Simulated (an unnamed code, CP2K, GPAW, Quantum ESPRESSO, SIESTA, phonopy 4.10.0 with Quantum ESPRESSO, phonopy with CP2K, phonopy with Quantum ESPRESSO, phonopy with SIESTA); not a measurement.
## TlMo (Pm-3m): zone-centre modes from displaced atoms

Aim: the zone-centre modes of TlMo (Pm-3m) from the forces on displaced atoms, in more than one program.

Main program and level: Quantum ESPRESSO 7.5; DFT LDA, scalar-relativistic, plane waves, JTH PAW pseudopotentials (first level).

The structure was built from a prototype and need not be the compound's stable phase.

### 1. Starting point

Symmetry: Pm-3m, No. 221, cubic system. Conventional cell: a = 3.486 Å, b = 3.486 Å, c = 3.486 Å, α = 90.00°, β = 90.00°, γ = 90.00°. Nearest to Mo lie 8 Tl at 3.02 Å. Nearest to Tl lie 8 Mo at 3.02 Å. Farther neighbours are not listed.

### 2. A first look

A cheap run with smearing and empty bands tells whether the crystal has a gap, which sets the smearing width and the k meshes later on.

This step: DFT LDA, scalar-relativistic, plane waves, PAW; PAW set soft_1 (unnamed code).

Input file input.yaml:

```yaml
crystal:
  lattice:
    - [3.4862042, 0.0, 0.0]
    - [0.0, 3.4862042, 0.0]
    - [0.0, 0.0, 3.4862042]
  atoms:
    - { symbol: Mo, position: [0.0, 0.0, 0.0] }
    - { symbol: Tl, position: [0.5, 0.5, 0.5] }
kpoints:
  mp_grid: { grid: [6, 6, 6] }
hamiltonian:
  xc: lda
  pseudopotentials: { kind: paw, paw: { folder: soft_1 }, xc_functional: pbe }
scf:
  occupations: { method: gaussian, width: 0.1 }
output:
  forces: true
  stress: true
  eigenvalues: true
```

Started as:

```
$ dft run input.yaml --threads 4 --pin off --max-ram 9216MiB --backend cpu --events-out ev --progress --plain --runs-dir out
```

Numbers of over 12 decimals in the logs are rounded to 6 here.

The program printed:

```text
Engine: dft, aarch64-unknown-linux-gnu
Pseudopotentials: kind: paw
Pseudopotential: Mo, paw, valence charge 14, recommended cutoff 420 eV (normal), soft_1/Mo.paw
Pseudopotential: Tl, paw, valence charge 13, recommended cutoff 420 eV (normal), soft_1/Tl.paw
Functional definition: SPW92
  exchange = slater_x
  correlation = pw_c
Crystal: 2 atoms, lattice volume = 42.370 Å³
Basis set: ecut = 420 eV, 799 PW (Γ)
Bands: 18, of which v1, the nominal top of the filled ones, is band 14 counted from 1 (13 counted from 0)
Symmetry: 48 space group operations
Space group: Pm-3m (ITA 221), of the structure as read, at distance tolerance 3.5e-5 Å
k-points: 20 of 216
Non-local potential: Mo, projectors of the file, l = 0: 3, l = 1: 2, l = 2: 2, l = 3: 1
Non-local potential: Tl, projectors of the file, l = 0: 2, l = 1: 2, l = 2: 2, l = 3: 1
[...]
E_ewald      = -2741.634081
  E_core_change = 0.331374  (= ΣΔE_core)
  E_smearing   = -0.016111  (= −TS)
  E_closure    = -0.000000  (closes the sum)
  Σ components = -15988.861535   (vs F -15988.861535, Δ=0.00e0)
--- Forces (eV/Å), atoms counted from 1 ---
  atom   1  Mo     0.00000000     0.00000000    -0.00000000
  atom   2  Tl     0.00000000     0.00000000     0.00000000
  max |Σ_I F_I| component: 1.59e-29 eV/Å
--- Stress (GPa, compression-positive) ---
      -19.537492       0.000000       0.000000
        0.000000     -19.537492       0.000000
        0.000000      -0.000000     -19.537492
  P = ⅓ Tr σ = -19.5375 GPa (-195.375 kbar)
--- Band table (eV; the first three rows and the last of 20) ---
  k-point 0: bands = [... 10 lower, 13.0210, 13.0210, 15.3406, 15.3406, 15.3406, 18.5423, 18.5423, 18.5423]
  k-point 1: bands = [... 10 lower, 12.8962, 12.9918, 14.7132, 14.7132, 15.2958, 16.7241, 19.6696, 19.6696]
  k-point 2: bands = [... 10 lower, 11.3897, 12.9316, 13.9140, 13.9140, 15.2067, 16.0176, 21.9647, 21.9647]
  k-point 19: bands = [... 10 lower, 11.2711, 11.2711, 11.4662, 16.1429, 16.1429, 19.2600, 19.2600, 19.2600]
[key lines of the parts left out:]
SCF converged after 8 iterations
Free energy (F): -15988.861535 eV
Fermi energy:    14.544158 eV
```

The job ended after 0.8 s (4 threads of Arm Neoverse V1, shared host; peak memory 0.28 GiB; 2 s of CPU time).

Worked out from the results:

```yaml
pressure: -19.54 GPa
volume_per_atom: 21.19 Å³
gap_on_the_k_mesh: 0 eV
```

No gap opens on this mesh, so smearing is kept; the start stands at -20 GPa.

### 3. Relaxing the cell, Quantum ESPRESSO LDA

A level has its own equilibrium cell, which is sought here; levels that aren't relaxed below take the first one's cell. Plane waves with JTH PAW potentials: the basis doesn't move with the atoms and converges with the cutoff.

This step: DFT LDA, scalar-relativistic, plane waves, JTH PAW pseudopotentials (Quantum ESPRESSO 7.5).

Input file relax.py:

```python
import os
import numpy as np
from ase.io import read, write
from ase.calculators.espresso import Espresso, EspressoProfile
from ase.constraints import FixSymmetry
from ase.optimize import BFGS
from ase.filters import FrechetCellFilter

def calculator(label):
    return Espresso(profile=EspressoProfile(command='mpirun -n 4 pw.x -nk 4', pseudo_dir=os.path.abspath('pseudo')), directory=label,
                    pseudopotentials={'Mo': 'Mo.upf', 'Tl': 'Tl.upf'}, kpts=(12, 12, 12),
                    input_data=dict(ecutwfc=54.0, ecutrho=270.0, occupations='smearing', smearing='fd', degauss=0.00735, conv_thr=1e-10,
                                    mixing_beta=0.7, electron_maxstep=200, tprnfor=True, tstress=True, disk_io='none'))

atoms = read('POSCAR')
atoms.set_constraint(FixSymmetry(atoms, symprec=1e-3))
atoms.calc = calculator('relax')
opt = BFGS(FrechetCellFilter(atoms), trajectory='relax.traj')
if not opt.run(fmax=0.002, steps=80):
    raise RuntimeError('relaxation not converged')
print('cell', atoms.cell.cellpar().round(4), 'volume per atom', round(atoms.get_volume() / len(atoms), 4))
```

Input file POSCAR:

```
Mo Tl
 1.0000000000000000
     3.4862042000000000    0.0000000000000000    0.0000000000000000
     0.0000000000000000    3.4862042000000000    0.0000000000000000
     0.0000000000000000    0.0000000000000000    3.4862042000000000
 Mo  Tl 
   1   1
Direct
  0.0000000000000000  0.0000000000000000  0.0000000000000000
  0.5000000000000000  0.5000000000000000  0.5000000000000000
```

Started as:

```
$ python relax.py
```

The program printed:

```text
[clock times left out]
Step          Energy          fmax
BFGS:    0   -15922.206872        2.610522
BFGS:    1   -15922.457883        1.965820
BFGS:    2   -15922.661924        0.914466
BFGS:    3   -15922.706616        0.170249
BFGS:    4   -15922.707219        0.011217
BFGS:    5   -15922.707179        0.000681
cell [ 3.2816  3.2816  3.2816 90.     90.     90.    ] volume per atom 17.6695
```

Relaxation path:

```csv
step,energy less that of the first step (eV),volume (Å³)
1,0.0000,42.37
2,-0.2510,40.06
3,-0.4551,33.78
4,-0.4997,35.66
5,-0.5003,35.36
6,-0.5003,35.34
```

```csv
"conventional cell, symmetrised",before,after,change
a (Å),3.486,3.282,-5.9 %
b (Å),3.486,3.282,-5.9 %
c (Å),3.486,3.282,-5.9 %
volume (Å³/atom),21.19,17.67,-16.6 %
```

The relaxed structure:

```xyz
2
Lattice="3.2816 0.0000 0.0000 0.0000 3.2816 0.0000 0.0000 0.0000 3.2816" Properties=species:S:1:pos:R:3 pbc="T T T"
Mo    0.0000    0.0000    0.0000
Tl    1.6408    1.6408    1.6408
```

Worked out from the results:

| Property | Result |
| --- | --- |
| volume per atom | 17.67 Å³ |

The cutoff is raised for this step, since the stress converges more slowly than the forces and a low one would shrink the cell.

### 4. Forces on displaced atoms, Quantum ESPRESSO LDA (own cell)

At the zone centre all cells move alike, so single atoms of the unit cell are moved, by 0.03 Å along the few directions that symmetry leaves unlike.

Input file forces.py:

```python
import os
import numpy as np
from ase.io import read, write
from ase.calculators.espresso import Espresso, EspressoProfile
from glob import glob

def calculator(label):
    return Espresso(profile=EspressoProfile(command='mpirun -n 4 pw.x -nk 4', pseudo_dir=os.path.abspath('pseudo')), directory=label,
                    pseudopotentials={'Mo': 'Mo.upf', 'Tl': 'Tl.upf'}, kpts=(12, 12, 12),
                    input_data=dict(ecutwfc=40.0, ecutrho=200.0, occupations='smearing', smearing='fd', degauss=0.00735, conv_thr=1e-10,
                                    mixing_beta=0.7, electron_maxstep=200, tprnfor=True, tstress=False, disk_io='none'))

forces = []
for name in sorted(glob('POSCAR-*')):
    atoms = read(name, format='vasp')
    atoms.calc = calculator(name.replace('POSCAR', 'disp'))
    forces.append(atoms.get_forces())
    print(name, 'energy', round(atoms.get_potential_energy(), 6), 'eV  largest force', round(float(abs(forces[-1]).max()), 5), 'eV/A', flush=True)
np.save('forces.npy', np.array(forces))
```

Input file POSCAR:

```
Mo Tl
 1.0000000000000000
     3.2815911999999998    0.0000000000000000    0.0000000000000000
     0.0000000000000000    3.2815911999999998    0.0000000000000000
     0.0000000000000000    0.0000000000000000    3.2815911999999998
 Mo  Tl 
   1   1
Direct
  0.0000000000000000  0.0000000000000000  0.0000000000000000
  0.5000000000000000  0.5000000000000000  0.5000000000000000
```

Input file displace.py:

```python
import phonopy
from phonopy.interface.calculator import read_crystal_structure, write_supercells_with_displacements

cell, info = read_crystal_structure('POSCAR', interface_mode='vasp')
ph = phonopy.Phonopy(cell, supercell_matrix=[1, 1, 1], primitive_matrix='P')
ph.generate_displacements(distance=0.03)
write_supercells_with_displacements('vasp', ph.supercell, ph.supercells_with_displacements)
ph.save('phonopy_disp.yaml')
print(len(ph.supercells_with_displacements), 'displaced supercells of', len(ph.supercell), 'atoms')
```

Started as:

```
$ python displace.py
$ python forces.py
```

The program printed:

```text
POSCAR-001 energy -15922.674384 eV  largest force 0.28534 eV/A
POSCAR-002 energy -15922.674383 eV  largest force 0.28468 eV/A
```

The largest force component is 0.29 eV/Å. The forces are taken at 40 Ry, well under the cutoff of the relaxation, so they carry a larger basis error.

### 5. From forces to phonons, Quantum ESPRESSO LDA (own cell)

Forces over shifts give the constants, symmetry fills in the rest, and the drift of the forces is removed so that the acoustic modes vanish at Γ.

Input file phonons.py:

```python
import numpy as np
import phonopy

ph = phonopy.load('phonopy_disp.yaml', produce_fc=False, is_nac=False)
f = np.load('forces.npy')
ph.forces = f - f.mean(axis=1, keepdims=True)
ph.produce_force_constants()
ph.symmetrize_force_constants()
ph.run_qpoints([[0, 0, 0]])
print('THz', np.round(ph.qpoints.frequencies[0], 3))
ph.set_irreps([0, 0, 0], degeneracy_tolerance=0.05)
ph.show_irreps()
```

Started as:

```
$ python phonons.py
```

The program printed:

```text
THz [-0.     0.     0.     5.963  5.963  5.963]

-------------------------------
  Irreducible representations
-------------------------------
q-point: [0. 0. 0.]
Point group: m-3m
Point group at q-point: m-3m

Original rotation matrices:

     1         2         3         4         5         6
 --------  --------  --------  --------  --------  --------
  1  0  0  -1  0  0   0 -1  0   0  1  0  -1  0  0   1  0  0
  0  1  0   0 -1  0   1  0  0  -1  0  0   0 -1  0   0  1  0
  0  0  1   0  0 -1   0  0  1   0  0 -1   0  0  1   0  0 -1

     7         8         9        10        11        12
 --------  --------  --------  --------  --------  --------
  0  1  0   0 -1  0   1  0  0  -1  0  0   0 -1  0   0  1  0
 -1  0  0   1  0  0   0 -1  0   0  1  0  -1  0  0   1  0  0
  0  0  1   0  0 -1   0  0 -1   0  0  1   0  0 -1   0  0  1

    13        14        15        16        17        18
 --------  --------  --------  --------  --------  --------
 -1  0  0   1  0  0   0  1  0   0 -1  0   0  0  1   0  0 -1
  0  1  0   0 -1  0   1  0  0  -1  0  0   1  0  0  -1  0  0
  0  0 -1   0  0  1   0  0 -1   0  0  1   0  1  0   0 -1  0

    19        20        21        22        23        24
 --------  --------  --------  --------  --------  --------
  0  0  1   0  0 -1   0  0  1   0  0 -1   0  0  1   0  0 -1
  0 -1  0   0  1  0  -1  0  0   1  0  0   0  1  0   0 -1  0
  1  0  0  -1  0  0   0 -1  0   0  1  0  -1  0  0   1  0  0

    25        26        27        28        29        30
 --------  --------  --------  --------  --------  --------
  0  0 -1   0  0  1   0  0 -1   0  0  1   0  0 -1   0  0  1
  1  0  0  -1  0  0   0 -1  0   0  1  0  -1  0  0   1  0  0
  0 -1  0   0  1  0  -1  0  0   1  0  0   0  1  0   0 -1  0

    31        32        33        34        35        36
 --------  --------  --------  --------  --------  --------
  0  0 -1   0  0  1   0  1  0   0 -1  0   1  0  0  -1  0  0
[...]
37        38        39        40        41        42
 --------  --------  --------  --------  --------  --------
[...]
43        44        45        46        47        48
 --------  --------  --------  --------  --------  --------
[...]
Transformation matrix:

 1.000  0.000  0.000
 0.000  1.000  0.000
 0.000  0.000  1.000

Rotation matrices after transformation matrix:

     E         i        C4        S4       C4^2       sgh
 --------  --------  --------  --------  --------  --------
[...]
C4        S4       C4^2       sgh       C2        sgd
 --------  --------  --------  --------  --------  --------
[...]
C4^2       sgh       C2        sgd       C3        S6
 --------  --------  --------  --------  --------  --------
[...]
C2        sgd       C3        S6        C4        S4
 --------  --------  --------  --------  --------  --------
[...]
C3        S6        C2        sgd       C3        S6
 --------  --------  --------  --------  --------  --------
[...]
C4        S4        C3        S6        C4        S4
 --------  --------  --------  --------  --------  --------
[...]
0  1  0   0 -1  0   0  0  1   0  0 -1   0  0  1   0  0 -1
  1  0  0  -1  0  0   1  0  0  -1  0  0   0 -1  0   0  1  0

    C3        S6        C2        sgd       C3        S6
 --------  --------  --------  --------  --------  --------
  0 -1  0   0  1  0  -1  0  0   1  0  0   0 -1  0   0  1  0
  0  0  1   0  0 -1   0  0  1   0  0 -1   0  0 -1   0  0  1
 -1  0  0   1  0  0   0  1  0   0 -1  0   1  0  0  -1  0  0

    C2        sgd       C3        S6        C4        S4
 --------  --------  --------  --------  --------  --------
 -1  0  0   1  0  0   0  1  0   0 -1  0   1  0  0  -1  0  0
  0  0 -1   0  0  1   0  0 -1   0  0  1   0  0 -1   0  0  1
  0 -1  0   0  1  0  -1  0  0   1  0  0   0  1  0   0 -1  0

Character table:

  1 (  -0.000): T1u
    ( 3,   0.0) ( 3, 180.0) ( 1,   0.0) ( 1, 180.0) ( 1, 180.0) ( 1,   0.0)
    ( 1,   0.0) ( 1, 180.0) ( 1, 180.0) ( 1,   0.0) ( 1, 180.0) ( 1,   0.0)
    ( 1, 180.0) ( 1,   0.0) ( 1, 180.0) ( 1,   0.0) ( 0,   0.0) ( 0,   0.0)
    ( 1, 180.0) ( 1,   0.0) ( 0,   0.0) ( 0,   0.0) ( 1,   0.0) ( 1, 180.0)
    ( 0,   0.0) ( 0,   0.0) ( 1, 180.0) ( 1,   0.0) ( 0,   0.0) ( 0,   0.0)
    ( 1,   0.0) ( 1, 180.0) ( 0,   0.0) ( 0,   0.0) ( 1,   0.0) ( 1, 180.0)
    ( 0,   0.0) ( 0,   0.0) ( 1, 180.0) ( 1,   0.0) ( 0,   0.0) ( 0,   0.0)
    ( 1, 180.0) ( 1,   0.0) ( 0,   0.0) ( 0,   0.0) ( 1,   0.0) ( 1, 180.0)

  4 (   5.963): T1u
    ( 3,   0.0) ( 3, 180.0) ( 1,   0.0) ( 1, 180.0) ( 1, 180.0) ( 1,   0.0)
    ( 1,   0.0) ( 1, 180.0) ( 1, 180.0) ( 1,   0.0) ( 1, 180.0) ( 1,   0.0)
    ( 1, 180.0) ( 1,   0.0) ( 1, 180.0) ( 1,   0.0) ( 0,   0.0) ( 0,   0.0)
    ( 1, 180.0) ( 1,   0.0) ( 0,   0.0) ( 0,   0.0) ( 1,   0.0) ( 1, 180.0)
    ( 0,   0.0) ( 0,   0.0) ( 1, 180.0) ( 1,   0.0) ( 0,   0.0) ( 0,   0.0)
    ( 1,   0.0) ( 1, 180.0) ( 0,   0.0) ( 0,   0.0) ( 1,   0.0) ( 1, 180.0)
    ( 0,   0.0) ( 0,   0.0) ( 1, 180.0) ( 1,   0.0) ( 0,   0.0) ( 0,   0.0)
    ( 1, 180.0) ( 1,   0.0) ( 0,   0.0) ( 0,   0.0) ( 1,   0.0) ( 1, 180.0)
```

Numbers from this step:

| Property | Result |
| --- | --- |
| highest optical zone-centre mode (no LO-TO term) | 198.9 cm⁻¹ |
| lowest optical zone-centre mode | 198.9 cm⁻¹ |

No LO-TO term; unit eigenvectors of the mass-weighted matrix. Modes at Γ, with each element's share of the kinetic energy:

```csv
mode,frequency (cm⁻¹),symmetry,Mo %,Tl %
1,0.0,T1u,32,68
2,0.0,T1u,32,68
3,0.0,T1u,32,68
4,198.9,T1u,68,32
5,198.9,T1u,68,32
6,198.9,T1u,68,32
```

Displacements in mode 4 (198.9 cm⁻¹), the largest set to 1:
```
Mo1  0.00  0.00  1.00
Tl2  0.00  0.00 -0.47
```

The lowest optical mode at Γ lies at 199 cm⁻¹.

### 6. Displaced cells, SIESTA LDA TZP

Strictly confined atomic orbitals (TZP) keep the basis small; forces then carry an error of the basis and a ripple from the real-space grid.

This step: DFT LDA, numerical atomic orbitals (TZP), PseudoDojo norm-conserving pseudopotentials converted to PSML (SIESTA 5.4.2).

Input file forces.py:

```python
import os
import numpy as np
from ase.io import read, write
from ase.units import Rydberg
from ase.calculators.siesta import Siesta
from ase.calculators.siesta.parameters import Species
from glob import glob

def calculator(label):
    return Siesta(label='siesta', directory=label, command='mpirun -n 4 siesta < PREFIX.fdf > PREFIX.out', xc='PW92', basis_set='TZP',
                  energy_shift=0.002 * Rydberg, mesh_cutoff=800 * Rydberg, spin='non-polarized', pseudo_path=os.path.abspath('pseudo'), symlink_pseudos=True,
                  species=[Species(symbol=e, basis_set='TZP', pseudopotential=e + '.psml') for e in ['Mo', 'Tl']],
                  fdf_arguments={'kgrid.MonkhorstPack': ['12 0 0 0.0', '0 12 0 0.0', '0 0 12 0.0'], 'SCF.DM.Tolerance': 1e-6, 'MaxSCFIterations': 200, 'SCF.MustConverge': True,
                                 'ElectronicTemperature': '0.1 eV', 'SCF.Mixer.Weight': 0.2, 'SCF.Mixer.History': 8, 'Diag.ParallelOverK': True,
                                 'Grid.CellSampling': ['0.5 0.5 0.0', '0.5 0.0 0.5', '0.0 0.5 0.5']})

forces = []
for name in sorted(glob('POSCAR-*')):
    atoms = read(name, format='vasp')
    atoms.calc = calculator(name.replace('POSCAR', 'disp'))
    forces.append(atoms.get_forces())
    print(name, 'energy', round(atoms.get_potential_energy(), 6), 'eV  largest force', round(float(abs(forces[-1]).max()), 5), 'eV/A', flush=True)
np.save('forces.npy', np.array(forces))
```

POSCAR is that of step 4.

displace.py is that of step 4.

Started as:

```
$ python displace.py
$ python forces.py
```

The program printed:

```text
POSCAR-001 energy -3563.717281 eV  largest force 0.30974 eV/A
POSCAR-002 energy -3563.717284 eV  largest force 0.30982 eV/A
```

Numbers from this step:

```yaml
net_force_left_over_by_displaced_cell: 4.00e-5, 1.10e-4 eV/Å
```

The largest force component is 0.31 eV/Å.

(Continued in part 2 of 2.)

[Host names and launcher messages were left out of these logs when they were recorded.]

[Logs are printed without paths, hosts, clocks, repeated set-up lines and the standing remarks that a program may print on its own settings, such as how far it seeks lower states.]

[Hosts, paths, dates, database ids (printed as entryN), source tags and the programs' standing remarks are cut or masked in the printed files.]
